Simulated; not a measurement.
# LaIrS3 (built on the sites of a database entry of LaCoO3): phonon inputs changed

Which inputs matter for the phonons of LaIrS3 (built on the sites of a database entry of LaCoO3), and which break the run?

Calculated with an electronic-structure code; DFT PBEsol, scalar-relativistic, plane waves, PseudoDojo norm-conserving pseudopotentials.

The structure was built from a prototype and need not be the compound's stable phase.

### 1. Set-up

Symmetry: Pm-3m, No. 221, cubic system. The conventional cell has a = 4.634 Å, b = 4.634 Å, c = 4.634 Å, α = 90.00°, β = 90.00°, γ = 90.00°. Nearest to La lie 12 S at 3.28 Å. Nearest to Ir lie 6 S at 2.32 Å. Nearest to S lie 2 Ir at 2.32 Å and 4 La at 3.28 Å. Farther neighbours and most contacts between anions are not listed.

### 2. Modes at Γ

The cell comes from relaxations at this level that are not shown. The zone centre is the only wavevector solved here; it holds the modes that light can see, as far as symmetry allows. No field response is asked, since the mesh shows no gap.

Input file input.yaml:

```yaml
crystal:
  lattice:
    - [4.6342572702, 0.0, 0.0]
    - [0.0, 4.6342572702, 0.0]
    - [0.0, 0.0, 4.6342572702]
  atoms:
    - { symbol: La, position: [0.0, 0.0, 0.0] }
    - { symbol: Ir, position: [0.5, 0.5, 0.5] }
    - { symbol: S, position: [0.5, 0.5, 0.0] }
    - { symbol: S, position: [0.0, 0.5, 0.5] }
    - { symbol: S, position: [0.5, 0.0, 0.5] }
kpoints:
  mp_grid: { grid: [8, 8, 8] }
hamiltonian:
  xc: pbesol
  pseudopotentials: { kind: nc, accuracy: standard }
scf:
  occupations: { method: methfessel_paxton, width: 0.2 }
output:
  eigenvalues: true
phonons:
  method: dfpt
```

Command:

```bash
dft run input.yaml --threads 8 --pin off --max-ram 14336MiB --backend cpu --events-out ev --progress --plain --runs-dir out
```

Numbers of over 12 decimals in the logs are rounded to 6 here.

The log of the run:

```text
zone centre: on kpoints.mp_grid the ground state, and the responses unless they are solved on pairs of k-points, stand on 125 of the mesh's 512 k-points, reduced under 8 symmetry operations, with k and −k counted as one. Each operation leaves every solved displacement unchanged or reverses it
Engine: dft, aarch64-unknown-linux-gnu
Pseudopotentials: kind: nc
Pseudopotential: La, nc, valence charge 11, recommended cutoff 1496.626244 eV (normal), La.nc.paw (PseudoDojo's, or run here from an input of PseudoDojo's; its table is named by hamiltonian.pseudopotentials.accuracy)
Pseudopotential: Ir, nc, valence charge 17, recommended cutoff 925.187132 eV (normal), Ir.nc.paw (PseudoDojo's, or run here from an input of PseudoDojo's; its table is named by hamiltonian.pseudopotentials.accuracy)
Pseudopotential: S, nc, valence charge 6, recommended cutoff 707.496042 eV (normal), S.nc.paw (PseudoDojo's, or run here from an input of PseudoDojo's; its table is named by hamiltonian.pseudopotentials.accuracy)
Functional definition: PBEsol
  exchange = pbesol_x
  correlation = pbesol_c
Crystal: 5 atoms, lattice volume = 99.527 Å³
Basis set: ecut = 1496.626244 eV, 13133 PW (Γ), exchange–correlation on 120×120×120 points (8 copies of the dense FFT grid, shifted against one another)
Bands: 28, of which v1, the nominal top of the filled ones, is band 23 counted from 1 (22 counted from 0)
Symmetry: 48 space group operations
k-points: 125 of 512 (irreducible under 8 space group operations)
Non-local potential: La, projectors of the file, l = 0: 2, l = 1: 2, l = 2: 2, l = 3: 2
Non-local potential: Ir, projectors of the file, l = 0: 2, l = 1: 2, l = 2: 2, l = 3: 2
Non-local potential: S, projectors of the file, l = 0: 2, l = 1: 2, l = 2: 2
Initial density: superposition of atomic densities (chi_scale 0.1, normalization cell, long waves kept (reshape's long-wave potential 0.00 eV rms))
Initial wavefunctions: pseudopotential atomic-orbital guess
Functional: x = pbesol(κ = 0.804, μ = 0.123457), c = pbesol(β = 0.046)
SCF iter   1: F=—  HF=-4990.800849 eV  |F-HF|=—  |Δ(HF+E_count)|=         —  Δρ=4.25e-1  dr2=3.24e2  ethr=3.10e-3  ⟨swp⟩=17.9  Hψ=80389  notcnv=0
automatic band count: the SCF goes on with 33 bands, as 28 were too few: the levels above may hold too much charge
preconditioner: auto → Kerker (q_TF=auto, 2.399 Å⁻¹)  [metal: Δε(μ)=0.004 eV  Ē_g=7.644 eV  σ=0.200 eV  W_gap=0.02  n_scr=26 (ndim 8)  ℏωp=22.3 eV  f_vac=0.000  D(μ)=41.28/eV (n_scr^D=1044)]
SCF iter   2: F=—  HF=-5002.301926 eV  |F-HF|=—  |Δ(HF+E_count)|=    1.15e1  S|Δr|=    0.00e0  Δρ=1.98e-1  dr2=4.63e1  ethr=3.10e-3  ⟨swp⟩=10.8  Hψ=18387  notcnv=0  defer=90
SCF iter   3: F=—  HF=-4992.199449 eV  |F-HF|=—  |Δ(HF+E_count)|=    1.01e1  S|Δr|=    0.00e0  Δρ=1.20e-1  dr2=1.64e1  ethr=3.10e-3  ⟨swp⟩=4.9  Hψ=10458  notcnv=0  defer=264
SCF iter   4: F=—  HF=-4988.224542 eV  |F-HF|=—  |Δ(HF+E_count)|=    3.97e0  S|Δr|=    0.00e0  Δρ=7.74e-2  dr2=7.77e0  ethr=3.10e-3  ⟨swp⟩=4.3  Hψ=9637  notcnv=0  defer=325
SCF iter   5: F=—  HF=-4985.581988 eV  |F-HF|=—  |Δ(HF+E_count)|=    2.64e0  S|Δr|=    0.00e0  Δρ=3.60e-2  dr2=2.15e0  ethr=3.10e-3  ⟨swp⟩=5.8  Hψ=13061  notcnv=0  defer=513
SCF iter   6: F=—  HF=-4985.101802 eV  |F-HF|=—  |Δ(HF+E_count)|=   4.80e-1  S|Δr|=    0.00e0  Δρ=2.30e-2  dr2=8.79e-1  ethr=3.10e-3  ⟨swp⟩=5.5  Hψ=12190  notcnv=0  defer=337
SCF iter   7: F=—  HF=-4984.823008 eV  |F-HF|=—  |Δ(HF+E_count)|=   2.79e-1  S|Δr|=    0.00e0  Δρ=8.24e-3  dr2=1.04e-1  ethr=1.91e-3  ⟨swp⟩=4.9  Hψ=12341  notcnv=0  defer=238
SCF iter   8: F=—  HF=-4984.793488 eV  |F-HF|=—  |Δ(HF+E_count)|=   2.95e-2  S|Δr|=    0.00e0  Δρ=1.07e-3  dr2=9.31e-4  ethr=2.25e-4  ⟨swp⟩=2.7  Hψ=8226  notcnv=0  defer=232
SCF iter   9: F=—  HF=-4984.819379 eV  |F-HF|=—  |Δ(HF+E_count)|=   2.59e-2  S|Δr|=    0.00e0  Δρ=8.21e-3  dr2=1.15e-1  ethr=2.02e-6  ⟨swp⟩=3.6  Hψ=10765  notcnv=0  defer=223
SCF iter  10: F=—  HF=-4984.794832 eV  |F-HF|=—  |Δ(HF+E_count)|=   2.45e-2  S|Δr|=    0.00e0  Δρ=1.95e-3  dr2=5.94e-3  ethr=2.02e-6  ⟨swp⟩=3.8  Hψ=10584  notcnv=0  defer=218
SCF iter  11: F=—  HF=-4984.793297 eV  |F-HF|=—  |Δ(HF+E_count)|=   1.54e-3  S|Δr|=    0.00e0  Δρ=3.68e-4  dr2=2.03e-4  ethr=2.02e-6  ⟨swp⟩=2.1  Hψ=6660  notcnv=0  defer=211
SCF iter  12: F=—  HF=-4984.793241 eV  |F-HF|=—  |Δ(HF+E_count)|=   5.61e-5  S|Δr|=    0.00e0  Δρ=2.62e-5  dr2=8.76e-7  ethr=4.42e-7  ⟨swp⟩=2.1  Hψ=6276  notcnv=0  defer=209
SCF iter  13: F=—  HF=-4984.793141 eV  |F-HF|=—  |Δ(HF+E_count)|=   9.99e-5  S|Δr|=    0.00e0  Δρ=8.25e-6  dr2=1.01e-7  ethr=1.90e-9  ⟨swp⟩=2.4  Hψ=7204  notcnv=0  defer=207
SCF iter  14: F=—  HF=-4984.793141 eV  |F-HF|=—  |Δ(HF+E_count)|=  1.68e-10  S|Δr|=    0.00e0  Δρ=6.24e-6  dr2=6.85e-8  ethr=2.20e-10  ⟨swp⟩=2.1  Hψ=6306  notcnv=0  defer=207
SCF iter  15: F=—  HF=-4984.793141 eV  |F-HF|=—  |Δ(HF+E_count)|=   1.15e-8  S|Δr|=    0.00e0  Δρ=3.41e-6  dr2=1.76e-8  ethr=1.49e-10  ⟨swp⟩=1.3  Hψ=3944  notcnv=0  defer=207
SCF iter  16: F=—  HF=-4984.793141 eV  |F-HF|=—  |Δ(HF+E_count)|=   4.09e-9  S|Δr|=    0.00e0  Δρ=8.50e-7  dr2=9.57e-10  ethr=3.83e-11  ⟨swp⟩=2.4  Hψ=5308  notcnv=0  defer=207
SCF iter  17: F=-4984.793141 eV  HF=-4984.793141 eV  |F-HF|=9.09e-13  |Δ(HF+E_count)|=  2.07e-10  S|Δr|=    0.00e0  Δρ=9.05e-8  dr2=3.88e-12  ethr=1.00e-12  ⟨swp⟩=15.9  Hψ=33312  notcnv=0
SCF 1 converged in 17 iterations: F = -4984.793141 eV  dr2 = 3.88e-12
DFPT response loops at Γ: preconditioner auto → Kerker (q_TF=auto, 2.399 Å⁻¹) (partly filled bands, converged f_vac=0.000); β = 1.00, the filter's whole step (`scf.mixing.beta` (0.50) is not read by the response loops under this deck's `scf.mixing.preconditioner`; to damp them name `kerker` or `kerker_dos`, under which they read `scf.mixing.beta`, and type it under 1.00, their step now; both keys bind the ground state too); Broyden in place of MSR1
SCF converged after 17 iterations
Stability not checked: this state was not tested for a lower state beside it, because cold or Methfessel-Paxton smearing, or corrected tetrahedra, fill the levels in a way that the test cannot read (fill_not_monotonic; see scf.lower_state_search)
Free energy (F): -4984.793141 eV
Harris-Foulkes:  -4984.793141 eV  (|F-HF|=9.09e-13)
Internal energy: -4984.794163 eV  (E = F + TS)
E sigma→0 (E₀):  -4984.793397 eV
Entropy (-TS):   0.001022 eV (0.204 meV/atom)
Fermi energy:    11.680640 eV
--- Per-component energies (eV) ---
  E_band       = -259.671665
  E_kinetic    = 1437.610113
  E_local      = -3445.499259  (includes V_loc(G=0)·N_el)
  E_nonlocal   = 384.396877
  E_hartree    = 1104.050061
  E_xc         = -1070.937567
  E_vxc        = -844.279532  (∫ρ·V_xc dr)
  E_ewald      = -3394.414388
  E_smearing   = 0.001022  (= −TS)
  E_closure    = 0.000000  (closes the sum)
  Σ components = -4984.793141   (vs F -4984.793141, Δ=0.00e0)
--- Band table (eV; the first three rows and the last of 125) ---
  k-point 0: bands = [... 19 lower, 9.7429, 10.5191, 10.5191, 10.9689, 10.9689, 10.9689, 13.1442, 13.1442, ... 6 higher]
  k-point 1: bands = [... 19 lower, 10.0131, 10.0131, 10.5991, 11.0146, 11.0146, 11.5643, 13.3052, 13.3841, ... 6 higher]
  k-point 2: bands = [... 19 lower, 10.2465, 10.2465, 10.6776, 11.3076, 11.3076, 12.1091, 13.4678, 13.6402, ... 6 higher]
  k-point 124: bands = [... 19 lower, 11.4081, 11.8994, 11.8994, 11.8994, 13.6547, 13.6547, 13.6547, 13.7123, ... 6 higher]
--- Phonons (Γ-DFPT): 4 representative perturbations + reference, on 125 of 512 k-points (Σ response iterations 15) ---
  k mesh reduced under 8 symmetry operations, with k and −k counted as one. Each operation leaves every solved displacement unchanged or reverses it
  ASR residual: 4.026e-4 → 0.000e0 eV/Å²; symmetrization residual: 9.157e-6 eV/Å²
  ASR residual per site (eV/Å²): 1.14e-4 4.03e-4 3.08e-5 3.08e-5 3.08e-5
  Γ frequencies (cm⁻¹): -194.57 -194.57 -194.57 -188.58 -188.58 -188.58 -44.07 -44.07 -44.07 0.00 0.00 0.00 368.81 368.81 368.81
  non-analytic LO–TO correction: not included (Born effective charges unavailable; polar crystals: no LO–TO splitting at Γ)
```

The job ended after 5 min (8 threads of Arm Neoverse N1, shared host; peak memory 8.2 GiB).

Numbers from this step:

| Property | Result |
| --- | --- |
| volume per atom | 19.91 Å³ |
| gap on the k-mesh | 0 eV |
| sum-rule residual before enforcement | 4.03e-4 eV/Å² |
| point group | m-3m |
| highest optical mode at the zone centre (no LO-TO term) | 368.8 cm⁻¹ |
| lowest optical zone-centre mode | -194.6 cm⁻¹ |

Patterns of degenerate modes are one choice out of their space. The modes at Γ (shares of kinetic energy by element, %) (negative means imaginary):

| mode | frequency (cm⁻¹) | symmetry | La % | Ir % | S % |
| --- | --- | --- | --- | --- | --- |
| 1 | -194.6 | T2u | 0 | 0 | 100 |
| 2 | -194.6 | T2u | 0 | 0 | 100 |
| 3 | -194.6 | T2u | 0 | 0 | 100 |
| 4 | -188.6 | T1u | 1 | 18 | 81 |
| 5 | -188.6 | T1u | 1 | 18 | 81 |
| 6 | -188.6 | T1u | 1 | 18 | 81 |
| 7 | -44.1 | T1u | 66 | 27 | 6 |
| 8 | -44.1 | T1u | 66 | 27 | 6 |
| 9 | -44.1 | T1u | 66 | 27 | 6 |
| 10 | 0.0 | acoustic | 33 | 45 | 23 |
| 11 | 0.0 | acoustic | 33 | 45 | 23 |
| 12 | 0.0 | acoustic | 33 | 45 | 23 |
| 13 | 368.8 | T1u | 0 | 10 | 90 |
| 14 | 368.8 | T1u | 0 | 10 | 90 |
| 15 | 368.8 | T1u | 0 | 10 | 90 |

Displacements in mode 1 (-194.6 cm⁻¹), the largest set to 1:
```
La1  0.00  0.00  0.00
Ir2  0.00  0.00  0.00
S3  -1.00 -0.03  0.00
S4   0.00  0.03  0.04
S5   1.00  0.00 -0.04
```

Displacements in mode 9 (-44.1 cm⁻¹), the largest set to 1:
```
La1  1.00  0.00  0.00
Ir2 -0.55  0.00  0.00
S3  -0.28  0.00  0.00
S4  -0.50  0.00  0.00
S5  -0.28  0.00  0.00
```

Before it was imposed, the acoustic sum rule was missed by 4.0e-4 eV/Å². Small misses are needed for a sound result but don't prove that mesh and cutoff are converged. The lowest optical mode is imaginary, 194.6i cm⁻¹, so the energy falls along it.

### 3. Test: a typed displacement of 0.08 Å

The change under test: a typed displacement of 0.08 Å. A short step drowns in force noise and a long one picks up anharmonic terms. Against the base run the input also has finite displacements, to which this key belongs, in place of linear response, in the unit cell.

Changes to input.yaml since step 2:

```diff
@@ -21,2 +21,4 @@
 phonons:
-  method: dfpt
+  method: fd
+  supercell: [1, 1, 1]
+  amplitude: 0.08
```

The log of the run:

```text
Engine: dft, aarch64-unknown-linux-gnu
Pseudopotentials: kind: nc
Pseudopotential: La, nc, valence charge 11, recommended cutoff 1496.626244 eV (normal), La.nc.paw (PseudoDojo's, or run here from an input of PseudoDojo's; its table is named by hamiltonian.pseudopotentials.accuracy)
Pseudopotential: Ir, nc, valence charge 17, recommended cutoff 925.187132 eV (normal), Ir.nc.paw (PseudoDojo's, or run here from an input of PseudoDojo's; its table is named by hamiltonian.pseudopotentials.accuracy)
Pseudopotential: S, nc, valence charge 6, recommended cutoff 707.496042 eV (normal), S.nc.paw (PseudoDojo's, or run here from an input of PseudoDojo's; its table is named by hamiltonian.pseudopotentials.accuracy)
Functional definition: PBEsol
  exchange = pbesol_x
  correlation = pbesol_c
Crystal: 5 atoms, lattice volume = 99.527 Å³
Basis set: ecut = 1496.626244 eV, 13133 PW (Γ), exchange–correlation on 120×120×120 points (8 copies of the dense FFT grid, shifted against one another)
Bands: 28, of which v1, the nominal top of the filled ones, is band 23 counted from 1 (22 counted from 0)
Symmetry: 48 space group operations
k-points: 35 of 512
Non-local potential: La, projectors of the file, l = 0: 2, l = 1: 2, l = 2: 2, l = 3: 2
Non-local potential: Ir, projectors of the file, l = 0: 2, l = 1: 2, l = 2: 2, l = 3: 2
Non-local potential: S, projectors of the file, l = 0: 2, l = 1: 2, l = 2: 2
Initial density: superposition of atomic densities (chi_scale 0.1, normalization cell, long waves kept (reshape's long-wave potential 0.00 eV rms))
Initial wavefunctions: pseudopotential atomic-orbital guess
Functional: x = pbesol(κ = 0.804, μ = 0.123457), c = pbesol(β = 0.046)
SCF iter   1: F=—  HF=-4990.800903 eV  |F-HF|=—  |Δ(HF+E_count)|=         —  Δρ=4.25e-1  dr2=3.24e2  ethr=3.10e-3  ⟨swp⟩=18.2  Hψ=22418  notcnv=0
automatic band count: the SCF goes on with 33 bands, as 28 were too few: the levels above may hold too much charge
preconditioner: auto → Kerker (q_TF=auto, 2.399 Å⁻¹)  [metal: Δε(μ)=0.001 eV  Ē_g=7.638 eV  σ=0.200 eV  W_gap=0.00  n_scr=26 (ndim 8)  ℏωp=22.3 eV  f_vac=0.000  D(μ)=41.28/eV (n_scr^D=1044)]
SCF iter   2: F=—  HF=-5002.301220 eV  |F-HF|=—  |Δ(HF+E_count)|=    1.15e1  S|Δr|=    0.00e0  Δρ=1.98e-1  dr2=4.63e1  ethr=3.10e-3  ⟨swp⟩=10.3  Hψ=4960  notcnv=0  defer=30
SCF iter   3: F=—  HF=-4992.199241 eV  |F-HF|=—  |Δ(HF+E_count)|=    1.01e1  S|Δr|=    0.00e0  Δρ=1.20e-1  dr2=1.64e1  ethr=3.10e-3  ⟨swp⟩=4.6  Hψ=2869  notcnv=0  defer=78
SCF iter   4: F=—  HF=-4988.224847 eV  |F-HF|=—  |Δ(HF+E_count)|=    3.97e0  S|Δr|=    0.00e0  Δρ=7.74e-2  dr2=7.77e0  ethr=3.10e-3  ⟨swp⟩=4.2  Hψ=2649  notcnv=0  defer=92
SCF iter   5: F=—  HF=-4985.582910 eV  |F-HF|=—  |Δ(HF+E_count)|=    2.64e0  S|Δr|=    0.00e0  Δρ=3.60e-2  dr2=2.14e0  ethr=3.10e-3  ⟨swp⟩=5.5  Hψ=3432  notcnv=0  defer=138
SCF iter   6: F=—  HF=-4985.101273 eV  |F-HF|=—  |Δ(HF+E_count)|=   4.82e-1  S|Δr|=    0.00e0  Δρ=2.30e-2  dr2=8.78e-1  ethr=3.10e-3  ⟨swp⟩=5.3  Hψ=3174  notcnv=0  defer=91
SCF iter   7: F=—  HF=-4984.823933 eV  |F-HF|=—  |Δ(HF+E_count)|=   2.77e-1  S|Δr|=    0.00e0  Δρ=8.35e-3  dr2=1.06e-1  ethr=1.91e-3  ⟨swp⟩=4.8  Hψ=3569  notcnv=0  defer=71
SCF iter   8: F=—  HF=-4984.793519 eV  |F-HF|=—  |Δ(HF+E_count)|=   3.04e-2  S|Δr|=    0.00e0  Δρ=1.08e-3  dr2=1.01e-3  ethr=2.31e-4  ⟨swp⟩=2.9  Hψ=2468  notcnv=0  defer=64
SCF iter   9: F=—  HF=-4984.819469 eV  |F-HF|=—  |Δ(HF+E_count)|=   2.59e-2  S|Δr|=    0.00e0  Δρ=8.22e-3  dr2=1.15e-1  ethr=2.20e-6  ⟨swp⟩=3.7  Hψ=2930  notcnv=0  defer=62
SCF iter  10: F=—  HF=-4984.794767 eV  |F-HF|=—  |Δ(HF+E_count)|=   2.47e-2  S|Δr|=    0.00e0  Δρ=1.91e-3  dr2=5.70e-3  ethr=2.20e-6  ⟨swp⟩=3.9  Hψ=2984  notcnv=0  defer=61
[...]
SCF 1 converged in 16 iterations: F = -4984.793141 eV  dr2 = 5.81e-10
Bands: 33, of which v1, the nominal top of the filled ones, is band 23 counted from 1 (22 counted from 0)
Symmetry: 6 space group operations
k-points: 65 of 512 (time reversal used)
[...]
SCF 2 converged in 10 iterations: F = -4984.795811 eV  dr2 = 2.21e-11
[...]
SCF 3 converged in 10 iterations: F = -4984.779118 eV  dr2 = 7.06e-12
Symmetry: 2 space group operations
k-points: 150 of 512 (time reversal used)
[...]
SCF 4 converged in 10 iterations: F = -4984.786114 eV  dr2 = 2.51e-11
the harmonic batch is solved at displacements of 0.04 Å and a dr2 threshold of 1.0e-9 eV too, to whose constants those of the typed 0.08 Å and 1.0e-9 eV are held (scf.occupations.method, Limitations)
[...]
SCF 5 converged in 16 iterations: F = -4984.793141 eV  dr2 = 5.81e-10
[...]
```

Wall time 3 min (8 threads); peak memory 2.7 GiB.

The run was cut off at its time limit.

### 4. Results

| Item | Value |
| --- | --- |
| highest optical mode at the zone centre (no LO-TO term), base | 369 cm⁻¹ |
| lowest optical zone-centre mode, base | -195 cm⁻¹ |

With a typed displacement of 0.08 Å the run was stopped at its time limit after 179 s, which says nothing on the setting. The base run itself has imaginary modes: it ran to its end, but the structure is not a minimum. With no gap, or one that is small against the smearing, the frequencies hang on the k mesh and the smearing, most of all near Kohn anomalies. Spin-orbit coupling is left out, which can matter for the heavy elements here. The starting cell was built on a prototype and not taken from a measurement, so the phase need not exist. These are harmonic frequencies at zero temperature: anharmonic shifts, linewidths and thermal expansion are left out.

[Logs are printed without paths, hosts, clocks, repeated set-up lines and the standing remarks that a program may print on its own settings, such as how far it seeks lower states.]

[Hosts, paths, dates, database ids (printed as entryN), source tags and the programs' standing remarks are cut or masked in the printed files.]
